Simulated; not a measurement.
# Quasiparticle gap of PbO (honeycomb monolayer), part 2 of 2

Aim: the quasiparticle gap of PbO (honeycomb monolayer), starting from HSE06.

HSE06, then G0W0 on it, plane waves, PAW. Known limits of the many-body steps: finite bands, screening cutoff and k mesh; no spin-orbit coupling in G0W0.

So far. Step 2 (HSE06 levels on the mesh and at listed points): Over mesh and listed points the gap is 2.647 eV, from k = (0.333, 0.333, 0.000) to k = Γ. The least direct gap found is 3.310 eV, at k = Γ.

In doubt: masses and optical values from hybrid runs of this build are listed as unsure, which bears on the screening that GW takes from such a start.

## 3. One-shot GW

G0W0 replaces the xc potential by a self-energy built once from the orbitals of the start. Levels are corrected in the window of bands that the input names, at points of the mesh.

This step: G0W0 on HSE06, plane waves, PAW.

File input.yaml:

```yaml
crystal:
  lattice:
    - [3.616875005, 0.0, 0.0]
    - [-1.8084375025, 3.1323056367, 0.0]
    - [0.0, 0.0, 25.0]
  atoms:
    - { symbol: Pb, position: [0.3333333333, 0.6666666667, 0.4816239087] }
    - { symbol: O, position: [0.6666666667, 0.3333333333, 0.5183760913] }
  periodic: [true, true, false]
kpoints:
  mp_grid: { grid: [6, 6, 1] }
hamiltonian:
  xc: hse06
scf:
  occupations: { method: fixed }
gw:
  n_empty_bands: 175
  ecut_chi: 42.0
  qp_bands: [v2, c2]
  qp_kpoints: band_edges
  screening: { model: contour_deformation }
```

Run with:

```console
$ dft run input.yaml --threads 4 --pin off --max-ram 13824MiB --backend cpu --events-out ev --progress --plain --runs-dir out
```

Numbers of over 12 decimals in the logs are rounded to 6 here.

Output:

```text
[...]
Crystal: 2 atoms, lattice volume = 283.229 Å³
Basis set: ecut = 420 eV, 5507 PW (Γ)
Bands: 14, of which v1, the nominal top of the filled ones, is band 10 counted from 1 (9 counted from 0)
Symmetry: 6 space group operations
[...]
k-points: 7 of 36 (time reversal used)
[...]
SCF iter   1: F=—  HF=-12472.900459 eV  |F-HF|=—  |Δ(HF+E_count)|=         —  Δρ=2.06e-3  dr2=1.84e-2  ethr=1.77e-3  ⟨swp⟩=16.3  Hψ=585  notcnv=0
[...]
SCF iter   4: F=-12472.899908 eV  HF=-12472.899967 eV  |F-HF|=5.96e-5  |Δ(HF+E_count)|=   6.08e-5  Δρ=2.48e-4  dr2=2.35e-4  ethr=1.04e-6  ⟨swp⟩=4.1  Hψ=547  notcnv=0  defer=5
SCF 1 stopped early in 4 iterations: F = -12472.899908 eV  dr2 = 2.35e-4
[...]
Frozen-core exchange: fock
SCF iter   1: F=—  HF=-12476.038058 eV  |F-HF|=—  |Δ(HF+E_count)|=         —  Δρ=3.76e-3  dr2=7.32e-2  ethr=1.18e-5  ⟨swp⟩=11.3  Hψ=560  notcnv=0
[...]
SCF iter   7: F=-12476.029630 eV  HF=-12476.029630 eV  |F-HF|=2.08e-7  |Δ(HF+E_count)|=   3.31e-6  Δρ=2.61e-5  dr2=2.03e-6  ethr=7.05e-8  ⟨swp⟩=3.1  Hψ=238  notcnv=0  defer=4
SCF 2 stopped early in 7 iterations: F = -12476.029630 eV  dr2 = 2.03e-6
[...]
hybrid outer 1: dexx = +9.230e-3 eV, tail = 1.87e-5 eV
[...]
Frozen-core exchange: fock
SCF iter   1: F=—  HF=-12476.029516 eV  |F-HF|=—  |Δ(HF+E_count)|=         —  Δρ=1.17e-5  dr2=5.98e-7  ethr=4.68e-7  ⟨swp⟩=2.4  Hψ=229  notcnv=0
[...]
SCF iter   2: F=-12476.029516 eV  HF=-12476.029516 eV  |F-HF|=4.68e-9  |Δ(HF+E_count)|=   3.94e-7  Δρ=6.01e-6  dr2=7.39e-8  ethr=1.71e-10  ⟨swp⟩=3.4  Hψ=674  notcnv=0  defer=15
SCF 3 converged in 2 iterations: F = -12476.029516 eV  dr2 = 7.39e-8
[...]
NSCF: frozen V_eff on 7 k-points
Exchange-term sweep: 0 of 7 (spin, k) points
Exchange-term sweep: 1 of 7 (spin, k) points
Exchange-term sweep: 2 of 7 (spin, k) points
Exchange-term sweep: 3 of 7 (spin, k) points
Exchange-term sweep: 4 of 7 (spin, k) points
Exchange-term sweep: 5 of 7 (spin, k) points
Exchange-term sweep: 6 of 7 (spin, k) points
Exchange-term sweep: 7 of 7 (spin, k) points
G₀W₀ screening: q 1/7
[... further progress lines ...]
[...]
Free energy (F): -12476.029516 eV
Frozen-core exchange: fock
[...]
Internal energy: -12476.029516 eV  (E = F + TS)
E sigma→0 (E₀):  -12476.029516 eV
Fermi energy:    -6.498044 eV
[...]
--- Band table (eV; the first three rows and the last of 7) ---
  k-point 0: bands = [... 6 lower, -13.3609, -8.0046, -8.0046, -7.1612, -3.8514, -1.3719]
  k-point 1: bands = [... 6 lower, -13.3468, -8.7356, -8.2279, -6.7897, -3.0937, -0.9418]
  k-point 2: bands = [... 6 lower, -13.5642, -9.1733, -8.6629, -6.6040, -2.4830, -1.0748]
  k-point 6: bands = [... 6 lower, -13.7065, -10.1574, -8.4667, -6.4980, -1.8173, -0.8802]
  the weakly bound empty levels are not read free of the cell's end (exact_exchange)
  guard bands above this table: 2 of the run's 14 bands. The solve was not asked for them (output.publish_guard_bands: true or output.eigenvalues: true publishes all)
--- G₀W₀: contour deformation, 6 samples at zero and on the imaginary axis and 3 off it, 36 q-points, 175 empty bands' worth ---
  eigenvalues of the whole cell's RPA ε∞ on this k-mesh (on a slab, of 1 + 4πα/V) = 1.1079, 1.6387, 1.6387; static W/v taken at q = 0 is 0.748751
  gw.qp_kpoints: band_edges: 7 of 7 stored k-points solved, in 1 pass; an edge of the gap read off the rows below is read off those points alone
    ik  band        ε_KS         Σx   Σc(E_QP)       V_xc       Z   E_QP_lin       E_QP  E_QP is
     0     9     -8.0046   -25.0335     3.8371   -21.3662  0.7353    -7.8354    -7.8347  root
     0    10     -7.1612   -23.2383     3.7221   -19.4543  0.7369    -7.2232    -7.2231  root
     0    11     -3.8514    -5.5768    -2.1552    -8.4755  0.8444    -3.0998    -3.1079  root
     0    12     -1.3719    -0.8189    -0.6568    -1.6091  0.9371    -1.2383    -1.2385  root
     1     9     -8.2279   -24.7005     3.8440   -21.0059  0.7323    -8.0791    -8.0785  root
     1    10     -6.7897   -23.2375     3.4874   -19.7098  0.7460    -6.8300    -6.8299  root
     1    11     -3.0937    -6.2543    -2.1462    -9.2310  0.8365    -2.2514    -2.2632  root
     1    12     -0.9418    -1.0073    -0.7257    -1.8954  0.9321    -0.7791    -0.7794  root
     2     9     -8.6629   -24.0631     3.8652   -20.3152  0.7244    -8.5459    -8.5455  root
     2    10     -6.6040   -22.2301     2.9948   -19.1323  0.7587    -6.7071    -6.7068  root
     2    11     -2.4830    -7.5277    -2.4384   -10.9159  0.8270    -1.5170    -1.5333  root
     2    12     -1.0748    -6.7383    -2.2869    -9.9084  0.8120    -0.1718    -0.1917  root
     3     9     -8.8752   -23.7540     3.8789   -19.9809  0.7184    -8.7699    -8.7694  root
     3    10     -6.6711   -21.0203     2.5201   -18.3052  0.7698    -6.8668    -6.8660  root
     3    11     -3.1534    -8.6657    -2.0927   -11.7369  0.8220    -2.1606    -2.1749  root
     3    12     -0.2232    -7.4878    -2.6566   -11.1428  0.7953     0.7917     0.7754  root
     4     9     -8.7768   -23.6852     3.8437   -19.9100  0.7208    -8.7085    -8.7082  root
     4    10     -6.5856   -22.5129     3.1208   -19.3142  0.7558    -6.6635    -6.6633  root
     4    11     -2.0156    -6.9205    -2.2091   -10.0413  0.8230    -1.0853    -1.1039  root
     4    12     -1.0035    -8.2347    -2.7271   -11.9922  0.8062     0.0545     0.0269  root
     5     9     -8.7065   -23.3342     4.1800   -19.1720  0.7026    -8.6887    -8.6887  root
     5    10     -6.5540   -21.0244     2.4734   -18.3768  0.7716    -6.7287    -6.7282  root
     5    11     -2.3876    -8.9936    -2.2155   -12.2371  0.8137    -1.3403    -1.3597  root
     5    12     -0.3326    -7.4856    -2.6310   -11.1083  0.8096     0.7009     0.6591  root
     6     9     -8.4667   -24.1155     4.4580   -19.7124  0.7006    -8.4119    -8.4117  root
     6    10     -6.4980   -20.1017     2.0518   -17.8248  0.7824    -6.7240    -6.7231  root
     6    11     -1.8173    -9.0711    -2.3681   -12.4575  0.8014    -0.7747    -0.7990  root
     6    12     -0.8802    -7.7258    -2.5236   -11.1894  0.8011     0.0839     0.0599  root
```

Run time: 2.7 min. Hardware: 4 threads of Arm Neoverse V1, shared host; peak memory 1.6 GiB.

Numbers from this step:

| Item | Value |
| --- | --- |
| bands summed | 185 |
| plane waves in the screening matrix | 153 |
| q-points in the mesh | 36 |
| G0W0 gap over the corrected points | 3.555 eV |
| k of the valence top | 0.1667, 0.1667, 0 |
| k of the conduction bottom | 0, 0, 0 |
| starting gap on the mesh | 2.647 eV |
| Z at the valence top | 0.7558 |
| Z at the conduction bottom | 0.8444 |
| least direct G0W0 gap over the corrected points | 4.115 eV |

Over all 7 irreducible mesh points the G0W0 gap is 3.555 eV, from k = (0.167, 0.167, 0.000) to k = Γ. The HSE06 gap of this run on the mesh is 2.647 eV. Other states bound it: the two that bound the G0W0 gap lie 2.734 eV apart in HSE06, so state for state the correction is 3.555 − 2.734 = +0.821 eV, while gap against gap it is 3.555 − 2.647 = +0.908 eV.

Labels follow the order of the start: v1 is the top filled band, c1 the lowest empty one; levels that stay degenerate share a row, the window can cut a multiplet, doubted levels are not marked in this list, bands outside the window were not corrected, and the list may be a part of the corrected levels. Levels before and after the correction, in eV, zero at the valence-band top of each column:

|  | conduction bottom | valence top |
| --- | --- | --- |
| HSE06 | 2.65 | 0.00 |
| G0W0 | 3.56 | 0.00 |

|  | level | occupation | energy (eV) |
| --- | --- | --- | --- |
| HSE06 | Γ v2 | 2 | -1.507 |
| HSE06 | Γ v1 | 2 | -0.663 |
| HSE06 | Γ c1 | 0 | 2.647 |
| HSE06 | Γ c2 | 0 | 5.126 |
| HSE06 | (0.167 0.167 0) v2 | 2 | -2.279 |
| HSE06 | (0.167 0.167 0) v1 | 2 | -0.088 |
| HSE06 | (0.167 0.167 0) c1 | 0 | 4.482 |
| HSE06 | (0.167 0.167 0) c2 | 0 | 5.495 |
| G0W0 | Γ v2 | 2 | -1.171 |
| G0W0 | Γ v1 | 2 | -0.560 |
| G0W0 | Γ c1 | 0 | 3.555 |
| G0W0 | Γ c2 | 0 | 5.425 |
| G0W0 | (0.167 0.167 0) v2 | 2 | -2.045 |
| G0W0 | (0.167 0.167 0) v1 | 2 | 0.000 |
| G0W0 | (0.167 0.167 0) c1 | 0 | 5.559 |
| G0W0 | (0.167 0.167 0) c2 | 0 | 6.690 |

The parts of the quasiparticle energy for the two states that bound the G0W0 gap, in eV on the run's own scale (QP = start + Σx + Σc − Vxc, with Σc at the quasiparticle energy):

| edge | k | band | start | Σx | Σc | Vxc | Z | QP |
| --- | --- | --- | --- | --- | --- | --- | --- | --- |
| valence top | (0.167, 0.167, 0.000) | 10 | −6.586 | −22.513 | 3.121 | −19.314 | 0.756 | −6.663 |
| conduction bottom | Γ | 11 | −3.851 | −5.577 | −2.155 | −8.476 | 0.844 | −3.108 |

For a hybrid start, Vxc holds its share of exact exchange.

## 4. Side by side

Each gap is the least one over the points named; times are wall times on shared hosts, not benchmarks. A G0W0 time includes the run's own self-consistent start. Runs with listed points see these and the mesh alone, so an edge that moves elsewhere is missed.

| level | mesh | files, cutoff | bands summed, screening | points | gap (eV) | valence top | conduction bottom | least direct gap (eV) | time |
| --- | --- | --- | --- | --- | --- | --- | --- | --- | --- |
| HSE06 | 6×6×1 | soft_2 PAW, 420 eV | - | mesh and listed points | 2.647 | (0.333, 0.333, 0.000) | Γ | 3.310 | 61 s |
| G0W0@HSE06 | 6×6×1 | soft_2 PAW, 420 eV | 185, 42 eV | all 7 irreducible mesh points | 3.555 | (0.167, 0.167, 0.000) | Γ | 4.115 | 2.7 min |

## 5. Results

```yaml
hse06_gap_over_mesh_and_listed_points: 2.647 eV, from k = (0.333, 0.333, 0.000) to k = Γ
g0w0_hse06_gap_over_all_7_irreducible_mesh_points: 3.555 eV, from k = (0.167, 0.167, 0.000) to k = Γ
gw_settings: 6×6×1 mesh, 175 empty bands, screening to 42 eV
known_limits: finite bands, screening cutoff and k mesh; no spin-orbit coupling in G0W0
```

In words: Over all 7 irreducible mesh points the G0W0 gap is 3.555 eV, from k = (0.167, 0.167, 0.000) to k = Γ. The HSE06 gap of this run on the mesh is 2.647 eV. Other states bound it: the two that bound the G0W0 gap lie 2.734 eV apart in HSE06, so state for state the correction is 3.555 − 2.734 = +0.821 eV, while gap against gap it is 3.555 − 2.647 = +0.908 eV. The valence state moves by −6.663 − (−6.586) = −0.077 eV and the conduction state by −3.108 − (−3.851) = +0.743 eV, on the run's own scale; how far single levels stand from their limit in bands is not shown. Both edges that HSE06 shows over mesh and listed points lie at k points where levels were corrected. G0W0 has the valence top at another k point than that. Levels at other points were not corrected, so a lower G0W0 gap elsewhere in the zone is not ruled out. No second run with other bands and screening cutoff is shown, so the distance to the basis limit is not known. On another start, G0W0@PBE runs of this series (6×6×1 mesh, soft_2 PAW; not shown as steps) give 3.231 eV with 71 bands and 21 eV, 3.001 eV with 185 bands and 42 eV, 2.975 eV with 386 bands and 70 eV and 3.045 eV with 701 bands and 105 eV. G0W0 on other starts in this series, not shown as steps and not all at these settings: 3.001 eV on PBE (6×6×1, soft_2 PAW, 185 bands, 42 eV). Two runs of this series at another level, not shown as steps, test spin-orbit coupling. PBE+SOC against PBE: 1.723 − 1.764 = −0.041 eV. The runs also differ in mesh (6×6×1 and 9×9×1), so how much of this comes from spin-orbit coupling alone is not known. What spin-orbit coupling does to the G0W0 levels was not computed, so no sum with the G0W0 gap is formed. The G0W0 runs are scalar-relativistic. No pair of G0W0 runs that differ in the mesh alone is shown (6×6×1 is a supercell whose nearest images lie 22 Å apart), so the error from the mesh is not known here. G0W0 is shown with one set of atomic data (soft_2 PAW), so the error from the files is not known here.

[Paths, hosts, dates, memory and timing lines, banners, echoed tables and standing remarks are left out of the program output.]

[Logs are printed without paths, hosts, clocks, repeated set-up lines and the standing remarks that a program may print on its own settings, such as how far it seeks lower states.]

[Runs of the session that timed out or met a known fault of the program may be left out.]

[Cells called generated may have been cut or substituted from an entry of the Crystallography Open Database or the Materials Project.]

[Hosts, paths, dates, database ids (printed as entryN), source tags and the programs' standing remarks are cut or masked in the printed files.]
